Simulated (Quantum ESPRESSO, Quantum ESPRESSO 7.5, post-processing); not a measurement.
# 1T-HfSSe, 2 layers, AA stacking: a series in the field along the normal

Wanted: a table for 1T-HfSSe, 2 layers, AA stacking against the field along the normal, and what can be fitted to it.

Calculated with Quantum ESPRESSO 7.5; plane-wave DFT, PBE, GBRV ultrasoft pseudopotentials (geometry by pw.x at PBE-D3(BJ), GBRV ultrasoft).

This is a report of a sequence of runs, with most program output left out.

### Step 1. The starting structure

The cell holds 6 atoms: 2 Se, 2 Hf and 2 S. Cell: a = 3.700 Å, b = 3.700 Å, c = 26.924 Å, α = 90.0°, β = 90.0°, γ = 120.0°. It derives from HfSSe. Vacuum lies along c.

Set-up: Cell and atoms are relaxed without a field with a D3(BJ) correction and then held. Sawtooth field with dipole correction, 17 Å of vacuum in the starting cell, Fermi-Dirac smearing of 0.002 Ry; bands along a path at each field.

Members -0.05, 0.1, -0.1, 0.2, -0.2, 0.3 and -0.3 took the same steps and show in the table alone.

This sheet is a model structure: its symmetry is held, and its stability is not tested here.

### Step 2. Variable-cell relaxation of the reference

What the set-up leaves free in this member is relaxed.

ref.relax.in reads:

```
&control
  prefix = 'ref.relax'
  outdir = './out'
  pseudo_dir = './pseudo'
  nstep = 80
  forc_conv_thr = 0.0004
  calculation = 'vc-relax'
  etot_conv_thr = 1e-06
/
&system
  ibrav = 0
  nat = 6
  ntyp = 3
  ecutwfc = 50
  ecutrho = 250
  vdw_corr = 'grimme-d3'
  dftd3_version = 4
  occupations = 'smearing'
  smearing = 'fd'
  degauss = 0.004
/
&electrons
  conv_thr = 1e-09
  mixing_beta = 0.4
  electron_maxstep = 120
  mixing_mode = 'plain'
/
&ions
/
&cell
  cell_dofree = '2Dxy'
  press_conv_thr = 0.3
/
ATOMIC_SPECIES
  Se  78.9710  se_pbe_v1.uspp.F.UPF
  Hf  178.4900  hf_pbe_v1.uspp.F.UPF
  S   32.0600  s_pbe_v1.4.uspp.F.UPF
CELL_PARAMETERS angstrom
  3.70000000000000 0.00000000000000 0.00000000000000
  -1.85000000000000 3.20429399400242 0.00000000000000
  0.00000000000000 0.00000000000000 26.92424315035453
ATOMIC_POSITIONS crystal
  Se  0.666666666700 0.333333333300 0.315700610507
  Hf  0.000000000000 0.000000000000 0.382644469421
  S   0.333333333300 0.666666666700 0.440574002728
  Se  0.666666666700 0.333333333300 0.559425997272
  Hf  0.000000000000 0.000000000000 0.626369856186
  S   0.333333333300 0.666666666700 0.684299389493
K_POINTS automatic
  12 12 1 0 0 0
```

Launch:

```bash
$ OMP_NUM_THREADS=1 mpirun -n 4 pw.x -nk 4 -in ref.relax.in > ref.relax.out
```

The job ended after 31 min (4 MPI ranks of Arm Neoverse V1, shared host; peak memory 1.7 GiB).

Relaxation path (22 of 25):

```tsv
step	energy less that of the first step (eV)	largest force (eV/Å)	volume (Å³)
1	0.0000	1.8259	319.21
2	-0.2779	1.4209	316.00
3	-0.4918	0.9375	312.71
4	-0.6238	0.1705	308.39
6	-0.6309	0.0500	309.47
7	-0.6357	0.0708	311.01
8	-0.6397	0.0906	313.34
9	-0.6408	0.0747	314.75
10	-0.6411	0.0560	315.08
11	-0.6415	0.0426	315.25
12	-0.6422	0.0596	315.40
14	-0.6445	0.1052	315.71
15	-0.6466	0.1335	315.89
16	-0.6497	0.1654	316.07
17	-0.6542	0.1997	316.26
18	-0.6607	0.2410	316.51
19	-0.6681	0.2820	316.75
20	-0.6723	0.3022	316.63
22	-0.6827	0.0207	314.60
23	-0.6827	0.0094	314.59
24	-0.6827	0.0019	314.60
25	-0.6842	0.0015	314.60
```

```tsv
cell as run	before	after	change
a (Å)	3.700	3.673	-0.7 %
b (Å)	3.700	3.673	-0.7 %
```

The atoms that moved most (Å, along periodic axes as changes of fractional coordinates times the final cell, across vacuum about the mean position):

```tsv
atom	dx	dy	dz	length
Se1	0.000	0.000	0.459	0.459
S6	0.000	0.000	-0.456	0.456
Hf5	0.000	0.000	-0.298	0.298
Hf2	0.000	0.000	0.291	0.291
S3	0.000	0.000	0.129	0.129
Se4	0.000	0.000	-0.125	0.125
```

The relaxed structure:

```xyz
6
Lattice="3.6732 0.0000 0.0000 -1.8366 3.1811 0.0000 0.0000 0.0000 26.9242" Properties=species:S:1:pos:R:3
Se    1.8366    1.0604    8.9592
Hf    0.0000    0.0000   10.5932
S     0.0000    2.1207   11.9914
Se    1.8366    1.0604   14.9367
Hf    0.0000    0.0000   16.5670
S     0.0000    2.1207   17.9680
```

 The last row is no step: it is a fresh SCF in the final cell with a new plane-wave basis, -1 meV from the row before.

This step gave:

* free energy: -6178.3598 eV
* Fermi energy: 0.61 eV

### Step 3. SCF with pw.x, 0 V/Å

The self-consistent run of this member.

Level of this step: plane-wave DFT, PBE, GBRV ultrasoft pseudopotentials (Quantum ESPRESSO 7.5).

m0.scf.in reads:

```
&control
  prefix = 'm0.scf'
  outdir = './out'
  pseudo_dir = './pseudo'
  calculation = 'scf'
  tprnfor = .true.
  tefield = .true.
  dipfield = .true.
/
&system
  ibrav = 0
  nat = 6
  ntyp = 3
  ecutwfc = 40
  ecutrho = 200
  occupations = 'smearing'
  smearing = 'fd'
  degauss = 0.002
  edir = 3
  emaxpos = 0.97
  eopreg = 0.04
  eamp = 0.0
  nbnd = 30
/
&electrons
  conv_thr = 1e-09
  mixing_beta = 0.4
  electron_maxstep = 120
  mixing_mode = 'plain'
/
ATOMIC_SPECIES
  Se  78.9710  se_pbe_v1.uspp.F.UPF
  Hf  178.4900  hf_pbe_v1.uspp.F.UPF
  S   32.0600  s_pbe_v1.4.uspp.F.UPF
CELL_PARAMETERS angstrom
  3.67319908400000 0.00000000000000 0.00000000000000
  -1.83659954200000 3.18108372000000 0.00000000000000
  0.00000000000000 0.00000000000000 26.92424315000000
ATOMIC_POSITIONS crystal
  Se  0.666666666700 0.333333333300 0.332755529400
  Hf  0.000000000000 0.000000000000 0.393443680900
  S   0.333333333300 0.666666666700 0.445374224300
  Se  0.666666666700 0.333333333300 0.554768557900
  Hf  0.000000000000 0.000000000000 0.615318601200
  S   0.333333333300 0.666666666700 0.667353731900
K_POINTS automatic
  12 12 1 0 0 0
```

Launch:

```bash
$ OMP_NUM_THREADS=1 mpirun -n 4 pw.x -nk 4 -in m0.scf.in > m0.scf.out
```

It took 4.7 min on 4 MPI ranks; peak memory 1.3 GiB; 19 min of CPU time.

Read from the output:

| Item | Value |
| --- | --- |
| free energy | -6176.6213 eV |
| Fermi energy | 0.6252 eV |
| dipole along the normal | -4.16e-5 e·Å |
| valence top, on the run's zero | 0.2891 eV |
| conduction bottom, on the run's zero | 0.9821 eV |
| gap by band count | 0.6930 eV |

### Step 4. Potential by pp.x, 0 V/Å

plot_num = 11 writes the bare and Hartree potential, from which vacuum levels or, in a crystal, the mean potential are read.

m0.pot.in reads:

```
&inputpp
  prefix = 'm0.scf'
  outdir = './out'
  filplot = 'm0.pot.dat'
  plot_num = 11
/
```

Launch:

```bash
$ OMP_NUM_THREADS=1 mpirun -n 4 pp.x -in m0.pot.in > m0.pot.out
```

Wall time 1.5 s (4 MPI ranks); peak memory 0.2 GiB.

This step gave:

- slope of the potential above: 1.88e-5 eV/Å
- upper vacuum line continued to the top atoms, over the valence top: 5.738 eV
- slope of the potential below: -2.37e-5 eV/Å
- lower vacuum line continued to the bottom atoms, over the valence top: 5.737 eV
- vacuum level at the upper face over the valence top of the mesh: 5.738 eV
- vacuum level at the lower face over the valence top of the mesh: 5.737 eV

The potential energy, planar mean oscillates, so the rows of the table below give means over windows of 1 Å about each position, cut where the curve ends. Its maxima inside the range that stand out by 2 % of the span (Å: eV): 9.8: -4.46, 13.5: 4.81, 15.7: -4.56. Its minima: 9.0: -11.9, 11.9: -9.89, 14.9: -11.9, 17.8: -9.76.

Electrostatic potential energy of an electron, with the sawtooth; zero at the highest filled level of the SCF mesh. The potential energy, planar mean by z; means over each step:

```tsv
z (Å)	potential energy, planar mean (eV)
0	5.74
1	5.74
2	5.74
3	5.74
4	5.74
5	5.74
6	5.73
7	5.56
8	2.24
9	-9.40
10	-5.10
11	-5.84
12	-7.70
13	3.07
14	1.87
15	-9.49
16	-5.12
17	-5.84
18	-7.53
19	3.49
20	5.64
21	5.73
22	5.74
23	5.74
24	5.74
25	5.74
26	5.74
```

### Step 5. Band structure, 0 V/Å

Bands along a path place the edges.

m0.bands.in, as its differences from the input of step 3:

```diff
@@ -1,7 +1,6 @@
 &control
-  prefix = 'm0.scf'
+  prefix = 'm0.bands'
   outdir = './out'
   pseudo_dir = './pseudo'
-  calculation = 'scf'
-  tprnfor = .true.
+  calculation = 'bands'
   tefield = .true.
@@ -25,6 +24,6 @@
 &electrons
-  conv_thr = 1e-09
+  conv_thr = 1e-07
   mixing_beta = 0.4
   electron_maxstep = 120
-  mixing_mode = 'plain'
+  mixing_mode = 'local-TF'
 /
@@ -45,3 +44,7 @@
   S   0.333333333300 0.666666666700 0.667353731900
-K_POINTS automatic
-  12 12 1 0 0 0
+K_POINTS crystal_b
+4
+  0.0000000000 0.0000000000 0.0000000000 10
+  0.5000000000 0.0000000000 0.0000000000 10
+  0.3333333333 0.3333333333 0.0000000000 10
+  0.0000000000 0.0000000000 0.0000000000 1
```

Launch:

```bash
$ cp -r out/m0.scf.save out/m0.bands.save
$ cp out/m0.scf.xml out/m0.bands.xml
$ OMP_NUM_THREADS=1 mpirun -n 4 pw.x -nk 4 -in m0.bands.in > m0.bands.out
```

Elapsed: 68 s, on 4 MPI ranks; peak memory 0.5 GiB; 4.5 min of CPU time.

Read from the output:

```
valence top, on the run's zero       : 0.2892 eV
conduction bottom, on the run's zero : 0.9820 eV
gap by band count                    : 0.6928 eV
```

Band numbers count within the set of bands kept for display. Electronic bands along the path, in eV, zero at the highest filled level of the SCF mesh; v1 is the highest filled band, c1 the lowest empty one:

```tsv
point	v4	v3	v2	v1	c1	c2	c3	c4
Γ	-0.09	-0.09	0.00	0.00	1.59	1.59	1.62	1.62
halfway	-1.12	-1.03	-0.92	-0.75	1.13	1.17	2.83	2.88
M	-1.95	-1.39	-1.24	-1.10	0.69	0.77	3.58	3.58
halfway	-2.28	-2.04	-1.82	-1.60	1.51	1.69	3.26	3.31
K	-2.18	-2.18	-2.08	-2.06	2.32	2.39	2.81	2.97
halfway	-1.67	-1.63	-1.05	-0.89	1.76	1.85	2.19	2.34
Γ	-0.09	-0.09	0.00	0.00	1.59	1.59	1.62	1.62
```

Along this path the valence top lies at Γ and the conduction bottom at M.

### Step 6. Self-consistent run, 0.05 V/Å

m1.scf.in, as its differences from the input of step 3:

```diff
@@ -1,3 +1,3 @@
 &control
-  prefix = 'm0.scf'
+  prefix = 'm1.scf'
   outdir = './out'
@@ -21,3 +21,3 @@
   eopreg = 0.04
-  eamp = 0.0
+  eamp = 0.00097235
   nbnd = 30
@@ -29,2 +29,3 @@
   mixing_mode = 'plain'
+  startingpot = 'file'
 /
```

Launch:

```bash
$ cp -r out/m0.scf.save out/m1.scf.save
$ OMP_NUM_THREADS=1 mpirun -n 4 pw.x -nk 4 -in m1.scf.in > m1.scf.out
```

Wall time 3 min (4 MPI ranks); peak memory 1.3 GiB; 12 min of CPU time.

Numbers from this step:

* free energy: -6176.6221 eV
* Fermi energy: 0.6284 eV
* dipole along the normal: 0.03221 e·Å
* valence top, on the run's zero: 0.2961 eV
* conduction bottom, on the run's zero: 0.9809 eV
* gap by band count: 0.6848 eV

### Step 7. Self-consistent run, 0.4 V/Å

m9.scf.in, as its differences from the input of step 6:

```diff
@@ -1,3 +1,3 @@
 &control
-  prefix = 'm1.scf'
+  prefix = 'm9.scf'
   outdir = './out'
@@ -21,3 +21,3 @@
   eopreg = 0.04
-  eamp = 0.00097235
+  eamp = 0.00777876
   nbnd = 30
```

Launch:

```bash
$ cp -r out/m0.scf.save out/m9.scf.save
$ OMP_NUM_THREADS=1 mpirun -n 4 pw.x -nk 4 -in m9.scf.in > m9.scf.out
```

Wall time 5.2 min (4 MPI ranks); peak memory 1.2 GiB.

Numbers from this step:

```
free energy                          : -6176.6729 eV
Fermi energy                         : 0.6639 eV
dipole along the normal              : 0.2583 e·Å
valence top, on the run's zero       : 0.4721 eV
conduction bottom, on the run's zero : 0.8760 eV
gap by band count                    : 0.4039 eV
```

### Step 8. Self-consistent run, -0.4 V/Å

m10.scf.in, as its differences from the input of step 7:

```diff
@@ -1,3 +1,3 @@
 &control
-  prefix = 'm9.scf'
+  prefix = 'm10.scf'
   outdir = './out'
@@ -21,3 +21,3 @@
   eopreg = 0.04
-  eamp = 0.00777876
+  eamp = -0.00777876
   nbnd = 30
```

Launch:

```bash
$ cp -r out/m0.scf.save out/m10.scf.save
$ OMP_NUM_THREADS=1 mpirun -n 4 pw.x -nk 4 -in m10.scf.in > m10.scf.out
```

Elapsed: 5.4 min, on 4 MPI ranks; peak memory 1.3 GiB; 22 min of CPU time.

Numbers from this step:

```
Fermi energy                         : 0.5729 eV
dipole along the normal              : -0.2581 e·Å
valence top, on the run's zero       : 0.4077 eV
conduction bottom, on the run's zero : 0.7576 eV
gap by band count                    : 0.3500 eV
```

### Step 9. The series side by side

The series in one table, energies over the lowest:

```tsv
the field along the normal	dipole (e Å)	gap along the path (eV)	upper vacuum line at the top atoms, over the zero (eV)	lower vacuum line at the bottom atoms, over the zero (eV)	energy (eV)
-0.4 V/Å	-0.2581	0.35	5.741	5.348	0.0000
-0.3 V/Å	-0.1935	0.4489	5.744	5.45	0.0226
-0.2 V/Å	-0.1289	0.5459	5.747	5.552	0.0387
-0.1 V/Å	-0.06454	0.6377	5.75	5.651	0.0484
-0.05 V/Å	-0.0324	0.6745	5.748	5.697	0.0508
0 V/Å	-4.164e-05	0.6928	5.738	5.737	0.0516
0.05 V/Å	0.03221	0.685	5.716	5.765	0.0508
0.1 V/Å	0.06431	0.6563	5.685	5.78	0.0484
0.2 V/Å	0.129	0.5787	5.606	5.801	0.0387
0.3 V/Å	0.1936	0.492	5.523	5.818	0.0226
0.4 V/Å	0.2583	0.4036	5.44	5.835	0.0000
```

### Step 10. By hand

4πα/A = 180.95 × 0.6446 e Å²/V / 11.685 Å² = 9.98 Å.

In linear response the energy changes by −(p₀ + p)E/2: at 0.2 V/Å, −(-0.0000 + 0.1290) × 0.2/2 = -0.0129 eV; the runs give -0.0129 eV.

### Step 11. Results

```yaml
4pi_alpha_a_from_the_weak_fields: 9.98 Å
gap_along_the_path_at_minus_0p4_v_a_and_at_0p4_v_a: 0.35, 0.40 eV
upper_vacuum_line_at_the_top_atoms_over_the_zero_at_minus_0p4_v_a_and_at_0p4_v_a: 5.74, 5.44 eV
lower_vacuum_line_at_the_bottom_atoms_over_the_zero_at_minus_0p4_v_a_and_at_0p4_v_a: 5.35, 5.84 eV
```

The series holds 11 members; 4πα/A from the weak fields: 9.98 Å (PBE, GBRV ultrasoft). The strongest fields leave the weak-field line by 0.2 % of the induced dipole. From -0.4 V/Å to 0.4 V/Å the gap along the path goes from 0.35 to 0.40 eV by way of 0.69 at 0 V/Å. From -0.4 V/Å to 0.4 V/Å the upper vacuum line at the top atoms, over the zero goes from 5.74 to 5.44 eV by way of 5.75 at -0.1 V/Å. From -0.4 V/Å to 0.4 V/Å the lower vacuum line at the bottom atoms, over the zero rises from 5.35 to 5.84 eV. Ions are held; semilocal gaps are too small; in strong fields empty levels can belong to the vacuum; one stacking.

[Logs are printed without paths, hosts, clocks, repeated set-up lines and the standing remarks that a program may print on its own settings, such as how far it seeks lower states.]

[Hosts, paths, dates, database ids (printed as entryN), source tags and the programs' standing remarks are cut or masked in the printed files.]

[Maps of the electrostatic potential energy from the unnamed code leave out the sawtooth potential of an applied field or a dipole correction, so their vacuum need not be flat; planar profiles and work functions include it.]
